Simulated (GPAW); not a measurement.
# Thermopower and electronic heat conduction at 300 K of an iridium chain with one stretched bond

## What is wanted

An atomic contact held across a temperature difference develops a voltage and leaks heat. For an iridium chain with one bond drawn out by 0.2 Å, this memo asks for the thermopower S, the electronic thermal conductance κ and the electronic figure of merit Z_elΘ at Θ = 300 K. It also asks whether the transmission near the Fermi level is enough to give them.

The junction is a model: its geometry is unrelaxed and its leads are monatomic iridium chains.

## From the current to Mott's formula

For coherent, elastic transport with transmission T(E) per spin, the Landauer current is

I = (2e/h) ∫ T(E) [f_L − f_R] dE

where e is the positive elementary charge. For small differences Δμ and ΔΘ between the leads,

f_L − f_R = (−∂f/∂E) [Δμ + (E − μ) ΔΘ/Θ]

Define

L_n = ∫ T(E) (E − μ)ⁿ (−∂f/∂E) dE

The charge and heat currents are then

I = (2e/h) [L₀Δμ + L₁ΔΘ/Θ]

J = (2/h) [L₁Δμ + L₂ΔΘ/Θ]

With ΔΘ = 0 and Δμ equal to e times the voltage, the first gives G = (2e²/h)L₀. With I = 0, Δμ = −L₁ΔΘ/(ΘL₀), so that

S = −L₁/(eΘL₀)

κ = (2/hΘ) (L₂ − L₁²/L₀)

The next approximation is that T(E) is smooth over the thermal window, so that it can be expanded about μ, placed at the Fermi level. With x = (E − μ)/k_BΘ, the integrals needed are

M_n = ∫ xⁿ eˣ/(eˣ + 1)² dx, from −∞ to ∞

Odd n give zero, and M₀ = 1. For even n ≥ 2, expanding the weight for x > 0 as Σ (−1)ᵏ⁺¹ k e⁻ᵏˣ, with k = 1, 2, …, and integrating term by term gives

M_n = 2 n! Σ (−1)ᵏ⁺¹/kⁿ

The sums for n = 2 and 4 are π²/12 and 7π⁴/720, hence M₂ = π²/3 and M₄ = 7π⁴/15. Therefore

L₀ ≈ T₀ + (π²/6)(k_BΘ)² T″

L₁ ≈ (π²/3)(k_BΘ)² T′ + (7π⁴/90)(k_BΘ)⁴ T‴

L₂ ≈ (π²/3)(k_BΘ)² T₀

Keeping the leading terms, and dropping L₁²/L₀ from κ, yields Mott's formula and the Wiedemann-Franz law:

S = −(π²k_B²Θ/3e) d ln T/dE

κ = L_WF ΘG, with L_WF = π²k_B²/3e²

Z_elΘ = S²GΘ/κ = S²/L_WF

## Working

| quantity | symbol | value | unit | origin |
| --- | --- | --- | --- | --- |
| transmission one grid step below the Fermi level | T_- | 5.788 | – | computed [1] |
| transmission at the Fermi level | T_0 | 5.755 | – | computed [1] |
| transmission one grid step above | T_+ | 5.542 | – | computed [1] |
| grid step | δ | 0.05000 | eV | computed [1] |
| temperature | Θ | 300 | K | chosen condition |
| level of the transmission function | level | PBE, dzp atomic-orbital basis | – | computed [1] |
| transmission two steps below | T(--) | 5.787 | – | computed [1] |
| transmission two steps above | T(++) | 3.833 | – | computed [1] |

[1] Computed: GPAW 26.7.0, PAW setups; Landauer transmission from Green's functions with principal layers (ASE), zero bias.

Constants: k_B = 8.6173×10⁻⁵ eV/K; G_0 = 7.7481×10⁻⁵ S.

transmission per spin near the Fermi level (computed: GPAW 26.7.0, PAW setups; Landauer transmission from Green's functions with principal layers (ASE), zero bias):

| E − E_F (eV) | T(E) |
| --- | --- |
| −0.1500 | 5.791 |
| −0.1000 | 5.787 |
| −0.05000 | 5.788 |
| 0 | 5.755 |
| 0.05000 | 5.542 |
| 0.1000 | 3.833 |
| 0.1500 | 3.828 |

The logarithmic slope, by a central difference across the Fermi level, is

d ln T/dE = ln(5.542/5.788)/(2 × 0.05000 eV) = −0.4343 eV⁻¹

The prefactor is

π²k_B²Θ/3e = (π²/3) × (8.6173×10⁻⁵)² × 300 × 10⁶ = 7.329 µV eV/K

and the thermopower follows:

S = −7.329 × (−0.4343) = 3.18 µV/K

It is positive because transmission falls with energy. The remaining quantities are

G = 7.7481×10⁻⁵ S × 5.755 = 445.9 µS

L_WF = (π²/3) × (8.6173×10⁻⁵)² = 2.443×10⁻⁸ V²/K²

κ = 2.443×10⁻⁸ × 300 × 445.9×10⁻⁶ W/K = 3270 pW/K

Z_elΘ = (3.18×10⁻⁶)²/(2.443×10⁻⁸) = 4.14×10⁻⁴

To test the expansion, its next order is worked with

k_BΘ = 8.6173×10⁻⁵ × 300 = 0.02585 eV

and derivatives from the five central grid points:

T′ = [8 × (5.542 − 5.788) − (3.833 − 5.787)]/(12 × 0.05000) = −0.0233 eV⁻¹

T″ = (5.542 + 5.788 − 2 × 5.755)/0.05000² = −72.0 eV⁻²

T‴ = [3.833 − 5.787 − 2 × (5.542 − 5.788)]/(2 × 0.05000³) = −5850 eV⁻³

The corrected L₀ is 5.755 − 0.07914 = 5.676, and

S₂ = −[(π²/3) × 0.02585² × (−0.0233) + (7π⁴/90) × 0.02585⁴ × (−5850)]/(300 × 5.676) × 10⁶ = 11.7 µV/K

| step | symbol | value | unit |
| --- | --- | --- | --- |
| logarithmic slope by a central difference | dln T/dE | −0.4343 | 1/eV |
| prefactor of Mott's formula | π^2k_B^2Θ/3e | 7.329 | µV eV/K |
| thermopower | S | 3.18 | µV/K |
| conductance | G | 445.9 | µS |
| Sommerfeld value of the Lorenz number | L_WF | 2.443×10⁻⁸ | V²/K² |
| electronic thermal conductance | κ | 3270 | pW/K |
| electronic figure of merit | Z_elΘ | 4.14×10⁻⁴ | – |
| thermal energy | k_BΘ | 0.02585 | eV |
| first derivative of T, five points | T' | −0.0233 | 1/eV |
| second derivative | T'' | −72.0 | 1/eV² |
| third derivative | T''' | −5850 | 1/eV³ |
| thermopower with the next order of the expansion | S_2 | 11.7 | µV/K |

## Check against the full integrals

The reference evaluates L₀, L₁ and L₂ over the whole computed T(E), interpolated in ln T. It tests the expansion and leaves the electronic structure untested.

| quantity | model | reference value | unit | model less reference |
| --- | --- | --- | --- | --- |
| thermopower, Mott's formula | 3.18 | 8.09 (a) | µV/K | −4.91 (−61 %) |
| thermopower, next order | 11.7 | 8.09 (a) | µV/K | +3.61 (+45 %) |
| conductance | 445.9 | 433.6 (a) | µS | +12 (+2.8 %) |
| electronic thermal conductance | 3270 | 2950 (a) | pW/K | +320 (+10.8 %) |

(a) Full calculation, as in [1].

Mott's formula gives less than half the thermopower, and the next order overshoots. The cause is shown by the transmission table: T drops from 5.542 to 3.833 between 0.05 and 0.10 eV above the Fermi level, about 2 to 4 k_BΘ away. A constant slope would contribute most to L₁ at about 2.4 k_BΘ, so the drop lies where the integral is sensitive. The three-point slope misses it. In the five-point version T′ nearly vanishes, and S₂ comes almost wholly from T‴, which is the drop forced into a polynomial.

The same drop lowers κ more than G, because L₂ weights energies farther from the Fermi level than L₀ does. For the full integrals, κ/(ΘG) is therefore below L_WF, by roughly 7 %.

The reference has its own doubt, since the grid doesn't locate the drop within its interval. For a sharp step of height ΔT at x₁, integration by parts gives

S_step = (k_B/e)(ΔT/L₀) g(x₁)

g(x₁) = x₁/(eˣ¹ + 1) + ln(1 + e⁻ˣ¹)

With k_B/e ≈ 86 µV/K and ΔT/L₀ ≈ 0.3, S_step is about 10 µV/K for a step at 0.05 eV (x₁ ≈ 1.9) and 2.5 µV/K for one at 0.10 eV (x₁ ≈ 3.9). By the same formula, the gentler fall of T between the Fermi level and 0.05 eV adds about 2 µV/K. The limits are then roughly 5 and 12 µV/K, and the interpolated value lies between them.

## Answer and its doubt

The value and slope of the transmission at the Fermi level are enough for κ to about 11 %, but not for S or Z_elΘ. For this computed transmission, the values to use are S ≈ 8 µV/K, with a grid doubt of roughly 5 to 12 µV/K, and κ ≈ 3000 pW/K. Put into S²GΘ/κ, the full integrals give Z_elΘ ≈ 3×10⁻³. Phonons also carry heat, so the true figure of merit is lower.

The position of the Fermi level relative to the drop is the larger doubt. An error of 0.1 eV, plausible for d states in PBE, could bring the two together. With the step at the Fermi level, g(0) = ln 2 and ΔT/L₀ ≈ 0.4, so S would reach about 25 µV/K and Z_elΘ about 0.02, while κ would fall somewhat. Even that favourable case gives a poor thermoelectric.

## What would improve the number

- Compute T(E) on a grid of a few meV from 0 to 0.15 eV, which would remove the interpolation doubt.
- Check the Fermi level with a denser k mesh than the 1×1×3 used for the ground state.
- Relax the junction and allow spin moments. Include spin–orbit coupling, which is strong in iridium and can split d bands by tenths of an eV.
- Replace the chain leads with bulk electrodes before comparing with a measured contact.

## What the miss says about the iridium chain

The transmission falls from nearly six to nearly four and is almost flat on either side. The full calculation shows that the number of open channels in the chain leads drops from six to four in the same interval. The drop is therefore the upper edge of a pair of bands in the leads, and not the tail of a single level at the stretched bond. Axial symmetry makes such pairs natural for d bands.

The thermopower thus comes mainly from two channels closing just above the Fermi level, and the stretched bond plays a lesser part. Mott's formula fails because a pair of d bands ends within thermal reach. Bulk electrodes, which have no such one-dimensional band edge, would probably smooth the drop and change S substantially.

Measured cost: 4.3 min on 1 thread of Arm Neoverse N1, shared host (GPAW, transmission, PBE, LCAO, Ir, 14 atoms, k-mesh 1×1×3, basis dzp, transverse mesh 1×1).
